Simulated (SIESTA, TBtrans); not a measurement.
# Green-function transport: 9 atomic layers of GaP(001), P-terminated, between Pt(100) leads (relaxed at zero bias, lead layers held), part 2 of 3

Aim: how much does the transmission of 9 atomic layers of GaP(001), P-terminated, between Pt(100) leads (relaxed at zero bias, lead layers held) hang on the level of theory, and what does each level cost? The current runs along the third cell vector; the first and last atoms are layers of the leads.

SIESTA 5.4.2 and TBtrans 5.4.2; PBE, numerical atomic orbitals (DZP), PseudoDojo norm-conserving files converted to PSML; other levels are named step by step (the session's first sound run).

So far. Step 2 (Relaxation with the leads held): The path lists 4 of the run's 5 geometries; the energy of the last one is missing from the table. From the first geometry to the last the energy changes by -0.413 eV. Step 3 (One principal layer of the lead): SIESTA lists orbital radii in bohr. The longest on the lead's atoms, 6.39 bohr, is 3.38 Å, so two such orbitals overlap up to 6.77 Å; the nearest atoms of layers two apart are 10.12 Å apart.

## 4. The junction at zero bias, case PBE, DZP, periodic

This step: PBE, numerical atomic orbitals (DZP), PseudoDojo norm-conserving files converted to PSML; periodic run of the junction (SIESTA 5.4.2).

System of this step: 9 atomic layers of GaP(001), P-terminated, between Pt(100) leads as built, then relaxed. The cell holds 35 atoms: 26 Pt, 5 P and 4 Ga. Cell: a = 3.970 Å, b = 3.970 Å, c = 37.724 Å, α = 90.0°, β = 90.0°, γ = 90.0°. Regions: left electrode layer, 8 atoms (8 Pt); scattering region, 19 atoms (10 Pt, 5 P and 4 Ga); right electrode layer, 8 atoms (8 Pt). The structure's axis is c.

The junction runs as a periodic cell, and its Hamiltonian is saved for the transmission.

DEV.fdf reads:

```
SystemLabel DEV
NumberOfAtoms 35
NumberOfSpecies 3
%block ChemicalSpeciesLabel
  1 78 Pt
  2 15 P
  3 31 Ga
%endblock ChemicalSpeciesLabel
LatticeConstant 1.0 Ang
%block LatticeVectors
  3.970000 0.000000 0.000000
  0.000000 3.970000 0.000000
  0.000000 0.000000 37.724407
%endblock LatticeVectors
AtomicCoordinatesFormat Ang
%block AtomicCoordinatesAndAtomicSpecies
  0.000000 0.000000 0.992500 1
  1.985000 1.985000 0.992500 1
  1.985000 0.000000 2.977500 1
  0.000000 1.985000 2.977500 1
  0.000000 0.000000 4.962500 1
  1.985000 1.985000 4.962500 1
  1.985000 0.000000 6.947500 1
  0.000000 1.985000 6.947500 1
  0.000000 0.000000 8.948576 1
  1.985000 1.985000 8.897603 1
  1.985000 0.000000 10.935070 1
  -0.000000 1.985000 11.031981 1
  0.000000 0.000000 12.351994 2
  1.985000 0.000000 13.818599 3
  1.985000 1.985000 15.152121 2
  0.000000 1.985000 16.512313 3
  0.000000 0.000000 17.869722 2
  1.985000 -0.000000 19.227077 3
  1.985000 1.985000 20.587263 2
  0.000000 1.985000 21.920753 3
  0.000000 0.000000 23.387761 2
  1.985000 -0.000000 24.708209 1
  0.000000 1.985000 24.805479 1
  -0.000000 -0.000000 26.796673 1
  1.985000 1.985000 26.848438 1
  1.985000 0.000000 28.814856 1
  0.000000 1.985000 28.798070 1
  0.000000 0.000000 30.776907 1
  1.985000 1.985000 30.776907 1
  1.985000 0.000000 32.761907 1
  0.000000 1.985000 32.761907 1
  0.000000 0.000000 34.746907 1
  1.985000 1.985000 34.746907 1
  1.985000 0.000000 36.731907 1
  0.000000 1.985000 36.731907 1
%endblock AtomicCoordinatesAndAtomicSpecies
XC.Functional GGA
XC.Authors PBE
PAO.BasisSize DZP
PAO.EnergyShift 0.01 Ry
PAO.SplitNorm 0.15
Mesh.Cutoff 300 Ry
ElectronicTemperature 300 K
Spin non-polarized
MaxSCFIterations 200
SCF.MustConverge true
SCF.DM.Tolerance 0.0001
SCF.H.Tolerance 0.001 eV
SCF.Mixer.Method Pulay
SCF.Mixer.Weight 0.05
SCF.Mixer.History 10
WriteMullikenPop 1
%block kgrid.MonkhorstPack
  8 0 0 0.0
  0 8 0 0.0
  0 0 2 0.0
%endblock kgrid.MonkhorstPack
%block TS.Elecs
  Left
  Right
%endblock TS.Elecs
%block TS.Elec.Left
  HS ELEC.TSHS
  DM-init bulk
  chemical-potential Left
  semi-inf-direction -A3
  electrode-position 1
  bulk true
  Eta 0.0001 eV
  Out-of-core false
  tbt.Out-of-core false
%endblock TS.Elec.Left
%block TS.Elec.Right
  HS ELEC.TSHS
  DM-init bulk
  chemical-potential Right
  semi-inf-direction +A3
  electrode-position end -1
  bulk true
  Eta 0.0001 eV
  Out-of-core false
  tbt.Out-of-core false
%endblock TS.Elec.Right
%block TS.ChemPots
  Left
  Right
%endblock TS.ChemPots
%block TS.ChemPot.Left
  mu V/2
  contour.eq
    begin
      C-Left
      T-Left
    end
%endblock TS.ChemPot.Left
%block TS.Contour.C-Left
  part circle
  from -120.0 eV + V/2 to -10 kT + V/2
  points 40
  method g-legendre
%endblock TS.Contour.C-Left
%block TS.Contour.T-Left
  part tail
  from prev to inf
  points 10
  method g-fermi
%endblock TS.Contour.T-Left
%block TS.ChemPot.Right
  mu -V/2
  contour.eq
    begin
      C-Right
      T-Right
    end
%endblock TS.ChemPot.Right
%block TS.Contour.C-Right
  part circle
  from -120.0 eV - V/2 to -10 kT - V/2
  points 40
  method g-legendre
%endblock TS.Contour.C-Right
%block TS.Contour.T-Right
  part tail
  from prev to inf
  points 10
  method g-fermi
%endblock TS.Contour.T-Right
TS.Elecs.Neglect.Principal true
TS.Contours.Eq.Pole 2.5 eV
%block TS.Contours.nEq
  neq
%endblock TS.Contours.nEq
%block TS.Contour.nEq.neq
  part line
  from -|V|/2 - 5 kT to |V|/2 + 5 kT
  delta 0.02 eV
  method mid-rule
%endblock TS.Contour.nEq.neq
Diag.ParallelOverK true
SaveElectrostaticPotential true
DM.UseSaveDM true
SolutionMethod diagon
TS.HS.Save true
```

Run with:

```sh
$ OMP_NUM_THREADS=1 mpirun -n 4 siesta DEV.fdf > periodic.scf0.out
```

Output:

```text
[set-up: chosen lines alone; mixer, timer, moment and ruler lines and repeats of a warning are left out throughout]
                           *  WELCOME TO SIESTA  *
reinit: Reading from file DEV.fdf
reinit: System Label: DEV
Semicore shell(s) with  8 electrons included in the valence for Pt
Semicore shell(s) with 10 electrons included in the valence for Ga
# WARNING: This information might be incomplete!
siesta: System type = bulk
initatomlists: Number of atoms, orbitals, and projectors:     35   631   994
redata: Spin configuration                          = none
redata: Mesh Cutoff                                 =   300.0000 Ry
redata: Max. number of SCF Iter                     =      200
Total number of electrons:   545.000000
siesta: k-grid: Number of k-points = 77
Attempting to read DM from file... Failed...
InitMesh: MESH = 48 x 48 x 400 = 921600
InitMesh: Mesh cutoff (required, used) =   300.000   310.726 Ry
[...]
iscf     Eharris(eV)        E_KS(eV)     FreeEng(eV)     dDmax    Ef(eV) dHmax(eV)
   scf:    1   -89717.211124   -97664.463595   -97664.548960  1.056993  0.096119441.161198
   scf:    2   457705.088461    69008.416098    69008.387036 37.042562  0.709573**********
   scf:    3   -91359.744106  -100797.688018  -100797.751337 37.167252 -1.356954183.107385
   scf:    4   -98298.016705  -100893.982555  -100894.060581  0.709179 -1.251628189.781220
   scf:    5  -100102.001821  -100818.752657  -100818.826771  0.297335 -1.306994179.174723
   scf:    6  -101293.820786  -101557.251981  -101557.358790  0.380372 -1.388416 37.755927
   scf:    7  -101589.171383  -101575.057233  -101575.157947  0.037002 -1.402135 24.697791
   scf:    8  -101572.020378  -101578.328210  -101578.434345  0.083610 -1.495549 38.641071
   scf:    9  -101520.423818  -101570.725932  -101570.838320  0.290457 -1.866449 55.851487
   scf:   10  -101048.426469  -101456.195879  -101456.287023  0.223941 -2.042736 70.424535
   scf:   11  -101625.319502  -101551.342567  -101551.448863  0.065389 -2.114769 45.174891
   scf:   12  -101465.358667  -101596.992512  -101597.092749  0.214819 -2.346656 29.661510
   scf:   13  -101601.043203  -101622.462794  -101622.576306  0.127761 -2.424531 17.057331
   scf:   14  -101592.425201  -101613.040664  -101613.149885  0.075723 -2.318554 23.353519
   scf:   15  -101621.707544  -101617.868494  -101617.978735  0.039977 -2.430597 16.056060
   scf:   16  -101628.657206  -101629.064993  -101629.175063  0.052492 -2.517464  2.739359
   scf:   17  -101628.403771  -101628.829968  -101628.939548  0.008104 -2.520163  4.048969
   scf:   18  -101629.037910  -101629.176302  -101629.287100  0.009329 -2.532791  0.844374
   scf:   19  -101629.090060  -101629.143240  -101629.254416  0.001927 -2.534224  1.623631
   scf:   20  -101628.947903  -101629.151899  -101629.262898  0.007605 -2.535392  1.689986
   scf:   21  -101629.165713  -101629.202308  -101629.313755  0.003318 -2.538704  0.485566
   scf:   22  -101629.207804  -101629.205623  -101629.317163  0.001532 -2.542555  0.398326
   scf:   23  -101629.209224  -101629.209705  -101629.321195  0.001441 -2.542586  0.112874
   scf:   24  -101629.209805  -101629.210156  -101629.321832  0.001266 -2.545764  0.089593
   scf:   25  -101629.210627  -101629.210462  -101629.322162  0.000425 -2.546296  0.052344
   scf:   26  -101629.210463  -101629.210496  -101629.322215  0.000259 -2.546690  0.058949
   scf:   27  -101629.210655  -101629.210618  -101629.322464  0.000796 -2.547613  0.029853
   scf:   28  -101629.210674  -101629.210649  -101629.322509  0.000174 -2.547448  0.017220
   scf:   29  -101629.210656  -101629.210655  -101629.322530  0.000190 -2.547376  0.017038
   scf:   30  -101629.210683  -101629.210672  -101629.322549  0.000206 -2.547211  0.010313
   scf:   31  -101629.210676  -101629.210677  -101629.322568  0.000437 -2.547546  0.006974
   scf:   32  -101629.210670  -101629.210674  -101629.322571  0.000117 -2.547739  0.005754
   scf:   33  -101629.210665  -101629.210670  -101629.322572  0.000108 -2.548084  0.003093
   scf:   34  -101629.210666  -101629.210668  -101629.322572  0.000042 -2.548210  0.002386
   scf:   35  -101629.210659  -101629.210663  -101629.322573  0.000056 -2.548308  0.002079
   scf:   36  -101629.210662  -101629.210662  -101629.322573  0.000021 -2.548363  0.001863
   scf:   37  -101629.210655  -101629.210659  -101629.322573  0.000042 -2.548430  0.002032
   scf:   38  -101629.210660  -101629.210659  -101629.322573  0.000016 -2.548445  0.001240
   scf:   39  -101629.210662  -101629.210660  -101629.322573  0.000020 -2.548465  0.000604
SCF Convergence by DM+H criterion
max |DM_out - DM_in|         :     0.0000195868
max |H_out - H_in|      (eV) :     0.0006035602
SCF cycle converged after 39 iterations
[...]
siesta: E_KS(eV) =          -101629.2107
[...]
Max    0.308739    constrained
[...]
siesta: Final energy (eV):
siesta:  Band Struct. =  -16462.532670
siesta:       Kinetic =   33513.808272
siesta:       Hartree =  177803.561510
siesta:         Edftu =       0.000000
siesta:       Eso     =       0.000000
siesta:    Ext. field =       0.000000
siesta:         Exch. =  -18193.802365
siesta:         Corr. =   -1170.248726
siesta:     Bulk bias =       0.000000
siesta:   Exch.-corr. =  -19364.051091
siesta:  Ion-electron = -391763.201388
siesta:       Ion-ion =   98180.672037
siesta:       Ekinion =       0.000000
siesta: D3 dispersion =       0.000000
siesta:         Total = -101629.210660
siesta:         Fermi =      -2.548465
[...]
WARNING: BASIS_ENTHALPY and BASIS_HARRIS_ENTHALPY files are deprecated. They will be removed in future releases.
[...]
Job completed
Job completed
```

It took 11 min on 4 MPI ranks of Arm Neoverse V2, shared host; peak memory 1.6 GiB.

This step gave:

| Quantity | Value |
| --- | --- |
| free energy | -101629.3226 eV |
| Fermi energy | -2.548 eV |
| orbitals | 631 |
| lead step | 0.004020 eV |

This run is periodic; the leads' self-energies come in only at the next step. Counted from each run's Fermi level, the end layer's on-site energies lie 0.0040 eV from those of the bulk electrode, a small step on average.

## 5. Transmission at zero bias, case PBE, DZP, periodic

This step: PBE, numerical atomic orbitals (DZP), PseudoDojo norm-conserving files converted to PSML; Hamiltonian of the periodic cell between leads' self-energies (TBtrans 5.4.2).

T(E) comes from the Green function of the saved Hamiltonian with both leads attached, energy by energy.

TBT.fdf reads:

```
TS.Voltage 0 eV
TBT.HS DEV.TSHS
%block TBT.k
  14 0 0 0.0
  0 14 0 0.0
  0 0 1 0.0
%endblock TBT.k
%block TBT.Contour.line
  from -1.02 eV to 1.02 eV
  delta 0.04 eV
  method mid-rule
%endblock TBT.Contour.line
TBT.T.Bulk true
TBT.DOS.Gf true
TBT.T.Eig 0
TBT.Elecs.Eta 0.0001 eV
%include DEV.fdf
```

Run with:

```sh
$ OMP_NUM_THREADS=1 mpirun -n 4 tbtrans TBT.fdf > periodic.tbt0.out
```

Output:

```text
[set-up: chosen lines alone; mixer, timer, moment and ruler lines and repeats of a warning are left out throughout]
                           *  WELCOME TO TBtrans  *
reinit: Reading from file TBT.fdf
reinit: System Label: DEV
tbt: Number of transport k-points = 100
tbt: Electronic temperature (reference)             =  300.0000 K
tbt: No applied bias
tbt:           >> Electrodes <<
tbt: >> Left
tbt:   Chemical shift                               =    0.000000 eV
tbt:   Electronic temperature                       =  300.000000 K
tbt:   Electrode self-energy imaginary Eta          =  0.1000E-03 eV
tbt: >> Right
tbt:   Chemical shift                               =    0.000000 eV
tbt:   Electronic temperature                       =  300.000000 K
tbt:   Electrode self-energy imaginary Eta          =  0.1000E-03 eV
ts:              >> TBtrans contour <<
 Left principal cell is perfect!
 Right principal cell is perfect!
Region (19): [A]-device
  [ 9 -- 27 ]
  [ 1 -- 8 ]
  [ 9 -- 14 ]
  [ 28 -- 35 ]
  [ 21 -- 27 ]
Region (4): [TRI] device region
tbt: [memory] sum of electrode and sparse: 14.351 MB
tbt: Estimated file size of DEV.TBT.nc: 12.345 MB
[...]
Currents (ensure entire Fermi function window):
Left -> Right, V [V] / I [A]:  0.00000     V /  0.00000     A
Left -> Right, V [V] / P [W]:  0.00000     V /  0.00000     W
```

The job ended after 7 min (4 MPI ranks; peak memory 0.24 GiB).

This step gave:

```
transmission at the Fermi level : 0.09464
open channels of the lead       : 4.118
conductance                     : 0.09767 G₀
conductance per area            : 4.80e13 S/m²
```

One spin. Table of transmission by energy, zero at the Fermi level:

```csv
energy (eV),transmission
-1.000,0.0446
-0.960,0.0487
-0.880,0.0416
-0.840,0.0387
-0.800,0.0383
-0.720,0.0375
-0.680,0.0358
-0.640,0.0367
-0.560,0.0392
-0.520,0.0450
-0.440,0.0406
-0.400,0.0444
-0.360,0.0502
-0.280,0.0644
-0.240,0.0714
-0.200,0.0797
-0.120,0.0919
-0.080,0.0993
-0.040,0.0929
0.000,0.0946
0.040,0.100
0.080,0.120
0.120,0.0922
0.200,0.116
0.240,0.105
0.280,0.104
0.320,0.115
0.360,0.0845
0.400,0.0874
0.440,0.0743
0.520,0.0600
0.560,0.0574
0.640,0.0574
0.680,0.0567
0.720,0.0613
0.800,0.0710
0.840,0.0775
0.880,0.0831
0.960,0.102
1.000,0.119
```

At the mean Fermi level; k in fractions of b1, b2. Transmission by k, the first 40 of 100 rows:

```csv
k1,k2,weight,t
-0.4286,0,0.0102,0.05853
-0.3571,0,0.0102,0.07897
-0.2857,0,0.0102,0.09698
-0.2143,0,0.0102,0.06592
-0.1429,0,0.0102,0.2411
-0.07143,0,0.0102,0.546
0,0,0.005102,0.7592
0.5,0,0.005102,0.06847
-0.4286,0.07143,0.0102,0.1291
-0.3571,0.07143,0.0102,0.2235
-0.2857,0.07143,0.0102,0.1966
-0.2143,0.07143,0.0102,0.1087
-0.1429,0.07143,0.0102,0.009886
-0.07143,0.07143,0.0102,0.2319
0,0.07143,0.0102,0.5259
0.07143,0.07143,0.0102,0.2319
0.1429,0.07143,0.0102,0.009886
0.2143,0.07143,0.0102,0.1087
0.2857,0.07143,0.0102,0.1966
0.3571,0.07143,0.0102,0.2235
0.4286,0.07143,0.0102,0.1291
0.5,0.07143,0.0102,0.05805
-0.4286,0.1429,0.0102,0.0145
-0.3571,0.1429,0.0102,0.0231
-0.2857,0.1429,0.0102,0.06893
-0.2143,0.1429,0.0102,0.04201
-0.1429,0.1429,0.0102,0.8501
-0.07143,0.1429,0.0102,0.01167
0,0.1429,0.0102,0.2194
0.07143,0.1429,0.0102,0.01167
0.1429,0.1429,0.0102,0.8501
0.2143,0.1429,0.0102,0.04201
0.2857,0.1429,0.0102,0.06893
0.3571,0.1429,0.0102,0.0231
0.4286,0.1429,0.0102,0.0145
0.5,0.1429,0.0102,0.003787
-0.4286,0.2143,0.0102,0.006099
-0.3571,0.2143,0.0102,0.002926
-0.2857,0.2143,0.0102,0.01519
-0.2143,0.2143,0.0102,0.02159
```

Mulliken DOS an atom, one spin over height of the atomic layer and energy from the Fermi level.

Ten even steps from '_' (0.01 states/eV) to '@' (1.26 states/eV), each cell a mean:
```
......______________......__
......____..__..____......__
......______________........
......______________........
....__________________......
....__________________......
##....______________....::::
--::..______________..::----
==::..______________..::====
++::..______________..::==**
**--....__________....--++##
##--....____________..--**@@
##==....__________....==##@@
##==....____________..--**@@
##==..______________..==**##
**--__________________--****
**--__________________--**++
##--__________________--****
**--__________________--**==
**--__________________--**==
**--__________________--**==
**--________________..--**++
```
Columns: height of the atomic layer (Å) from 8.92 to 28.8 (not evenly spaced); rows upwards: energy from the Fermi level (eV) from -1 to 1.

One spin. Table of open channels of the lead by energy, zero at the Fermi level:

energy (eV), open channels of the lead and a bar from the least value:
```
   -1.000       3.94 #####################
   -0.960       3.92 ####################
   -0.880       3.98 #####################
   -0.840       3.83 ####################
   -0.800       3.92 ####################
   -0.720       4.00 #####################
   -0.680       3.92 ####################
   -0.640       4.12 ######################
   -0.560       4.46 #########################
   -0.520       4.26 #######################
   -0.440       4.26 #######################
   -0.400       4.26 #######################
   -0.360       4.38 ########################
   -0.280       4.67 ###########################
   -0.240       4.79 ############################
   -0.200       5.02 ##############################
   -0.120       4.89 #############################
   -0.080       4.75 ############################
   -0.040       4.44 #########################
    0.000       4.12 ######################
    0.040       3.74 ###################
    0.080       3.53 #################
    0.120       3.07 #############
    0.200       2.47 ########
    0.240       2.45 ########
    0.280       2.37 #######
    0.360       1.88 ###
    0.400       1.86 ##
    0.440       1.87 ###
    0.520       1.58 
    0.560       1.58 
    0.640       1.70 #
    0.680       1.74 #
    0.720       1.78 ##
    0.800       1.70 #
    0.840       1.70 #
    0.880       1.70 #
    0.960       1.70 #
    1.000       1.70 #
```

One spin; device region. Table of density of states, device by energy, zero at the Fermi level; read off at these points:

```csv
energy (eV),"density of states, device (states/eV)"
-1.000,7.15
-0.920,7.07
-0.880,6.35
-0.800,6.44
-0.720,6.28
-0.640,7.18
-0.600,7.88
-0.520,7.57
-0.440,7.07
-0.360,8.16
-0.320,8.30
-0.240,8.83
-0.160,9.71
-0.120,9.12
-0.040,8.09
0.000,7.81
0.040,7.11
0.120,6.93
0.160,6.46
0.240,5.31
0.320,5.50
0.360,3.87
0.440,6.62
0.520,2.56
0.600,2.45
0.640,2.60
0.720,2.85
0.800,2.37
0.880,2.35
0.920,3.46
1.000,2.47
```

The conductance is 0.0977 G0. By hand: With G0 = 2e²/h = 77.48 µS, G = 0.0977 × 77.48 µS = 7.57 µS, a resistance of 132 kΩ a cell. Per area that is a resistance of 0.0208 Ω µm².

[end of part 2 of 3]

[Logs are printed without paths, hosts, clocks, repeated set-up lines and the standing remarks that a program may print on its own settings, such as how far it seeks lower states.]

[Hosts, paths, dates, database ids (printed as entryN), source tags and the programs' standing remarks are cut or masked in the printed files.]

[The hand estimate by Mott's formula is printed only where it lies within 25 % of the full integral.]
